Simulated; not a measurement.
## Moving the knobs of a GW run on SiS2 (1T monolayer)

A base run on SiS2 (1T monolayer), then changed inputs.

Method: G0W0 on PBE, plane waves, PAW; PAW set soft_1.

Report form: the programs' logs are mostly left out.

In doubt: GW ran without a cut-off Coulomb interaction for the vacuum (step 4), so the values of those runs are not to be relied on.

## (1) The structure

The cell holds 3 atoms: 1 Si and 2 S. Cell: a = 3.301 Å, b = 3.301 Å, c = 28.500 Å, α = 90.0°, β = 90.0°, γ = 120.0°. Vacuum lies along c.

The structure was relaxed with PBE. The runs that relaxed it are not among those shown. The Coulomb interaction is cut off across the vacuum.

## (2) The base run: 3×3×1 mesh, 242 empty bands, screening to 54 eV, PAW set soft_1 files

G0W0 replaces the xc potential by the self-energy, built once from these orbitals. Only a window of levels is corrected, while the sums run over the empty bands that the input names. This step takes PAW set soft_1 files.

Contents of input.yaml:

```yaml
crystal:
  lattice:
    - [3.3007335423, 0.0, 0.0]
    - [-1.6503667711, 2.8585190987, 0.0]
    - [0.0, 0.0, 28.5]
  atoms:
    - { symbol: Si, position: [0.0, 0.0, 0.5] }
    - { symbol: S, position: [0.3333333333, 0.6666666667, 0.5464422457] }
    - { symbol: S, position: [0.6666666667, 0.3333333333, 0.4535577543] }
  periodic: [true, true, false]
kpoints:
  mp_grid: { grid: [3, 3, 1] }
hamiltonian:
  xc: pbe
  pseudopotentials: { kind: paw, paw: { folder: soft_1 } }
scf:
  occupations: { method: fixed }
gw:
  n_empty_bands: 242
  ecut_chi: 54.0
  qp_bands: [v2, c2]
  qp_kpoints: band_edges
  screening: { model: contour_deformation }
```

On the command line:

```sh
$ dft run input.yaml --threads 4 --pin off --max-ram 17510MiB --backend cpu --events-out ev --progress --plain --runs-dir out
```

Wall time 8.2 s (4 threads of Arm Neoverse V1, shared host); peak memory 0.9 GiB; 30 s of CPU time.

Numbers from this step:

```
bands summed                                 : 250
plane waves in the screening matrix          : 197
q-points in the mesh                         : 9
G0W0 gap on the mesh                         : 3.514 eV
k of the valence top                         : 0, 0.3333, 0
k of the conduction bottom                   : 0, 0.3333, 0
starting gap on the mesh                     : 2.455 eV
Z at the valence top                         : 0.7445
Z at the conduction bottom                   : 0.7648
least direct G0W0 gap on the computed points : 3.514 eV
```

The gap on the mesh goes from 2.46 eV to 3.51 eV, a correction of +1.06 eV. Between the two edge states, bare exchange in place of the xc potential would open the gap by 7.23 eV, and correlation takes back 6.17 eV.

## (3) Variant: taller cell

The cell differs from the one that the last finished run ended in (c 28.500 → 40.500 Å).

input.yaml, the sections that differ from step 2:

```yaml
crystal:
  lattice:
    - [3.3007335423, 0.0, 0.0]
    - [-1.6503667711, 2.8585190987, 0.0]
    - [0.0, 0.0, 40.5]
  atoms:
    - { symbol: Si, position: [0.0, 0.0, 0.5] }
    - { symbol: S, position: [0.3333333333, 0.6666666667, 0.5326815803] }
    - { symbol: S, position: [0.6666666667, 0.3333333333, 0.4673184197] }
  periodic: [true, true, false]
gw:
  n_empty_bands: 344
  ecut_chi: 54.0
  qp_bands: [v2, c2]
  qp_kpoints: band_edges
  screening: { model: contour_deformation }
# kpoints, hamiltonian, scf: as in step 2
```

Run time: 21 s. Hardware: 4 threads; peak memory 1.6 GiB; 80 s of CPU time.

The G0W0 gap on the mesh is 3.513 eV.

Against the base:

```tsv
setting	base	variant
empty bands	242	344
cell height (Å)	28.5	40.5
```

```tsv
quantity	variant	base
starting gap on the mesh	2.455	2.455
G0W0 gap on the mesh	3.513	3.514
least direct G0W0 gap on the computed points	3.513	3.514
Z at the valence top	0.745	0.744
Z at the conduction bottom	0.765	0.765
```

## (4) Variant: repeated sheets, Coulomb interaction not cut

The cell differs from the one that the last finished run ended in (c 40.500 → 10.600 Å).

input.yaml, the sections that differ from step 3:

```yaml
crystal:
  lattice:
    - [3.3007335423, 0.0, 0.0]
    - [-1.6503667711, 2.8585190987, 0.0]
    - [0.0, 0.0, 10.6]
  atoms:
    - { symbol: Si, position: [0.0, 0.0, 0.5] }
    - { symbol: S, position: [0.3333333333, 0.6666666667, 0.6248683021] }
    - { symbol: S, position: [0.6666666667, 0.3333333333, 0.3751316979] }
  periodic: [true, true, true]
gw:
  n_empty_bands: 90
  ecut_chi: 54.0
  qp_bands: [v2, c2]
  qp_kpoints: band_edges
  screening: { model: contour_deformation }
# kpoints, hamiltonian, scf: as in step 3
```

Wall time 1.3 s (4 threads); peak memory 0.33 GiB; 3.9 s of CPU time.

Against the base:

```tsv
setting	base	variant
empty bands	242	90
cell height (Å)	28.5	10.6
Coulomb cut-off	across the vacuum	none
```

```tsv
quantity	variant	base
starting gap on the mesh	2.455	2.455
G0W0 gap on the mesh	3.443	3.514
least direct G0W0 gap on the computed points	3.443	3.514
Z at the valence top	0.748	0.744
Z at the conduction bottom	0.769	0.765
```

## (5) Outcome

| Item | Value |
| --- | --- |
| base | 3.51 eV, 8.2 s |
| taller cell | 3.51 eV, 21 s |
| repeated sheets, Coulomb interaction not cut | 3.44 eV, 1.3 s |

What this shows: Taller cell: the gap moves by −0.001 eV and the time by a factor of 2.6. The variant differs from the base in empty bands and cell height together, so the change can't be laid to one of them. Repeated sheets, Coulomb interaction not cut: the gap moves by −0.07 eV and the time by a factor of 0.15; such settings are too crude to quote. The variant differs from the base in empty bands, cell height and Coulomb cut-off together, so the change can't be laid to one of them. All runs here use a coarse mesh and modest cutoffs; they test settings and are not final values. Mesh or cutoff lie under what a gap needs, so these runs test behaviour and cost; their gaps are not to be quoted. The mesh in the plane is coarse for a sheet; gap and any exciton binding can still move on denser ones.

[Paths, hosts, dates, memory and timing lines, banners, echoed tables and standing remarks are left out of the program output.]

[Logs are printed without paths, hosts, clocks, repeated set-up lines and the standing remarks that a program may print on its own settings, such as how far it seeks lower states.]

[Runs of the session that timed out or met a known fault of the program may be left out.]

[Cells called generated may have been cut or substituted from an entry of the Crystallography Open Database or the Materials Project.]

[Hosts, paths, dates, database ids (printed as entryN), source tags and the programs' standing remarks are cut or masked in the printed files.]
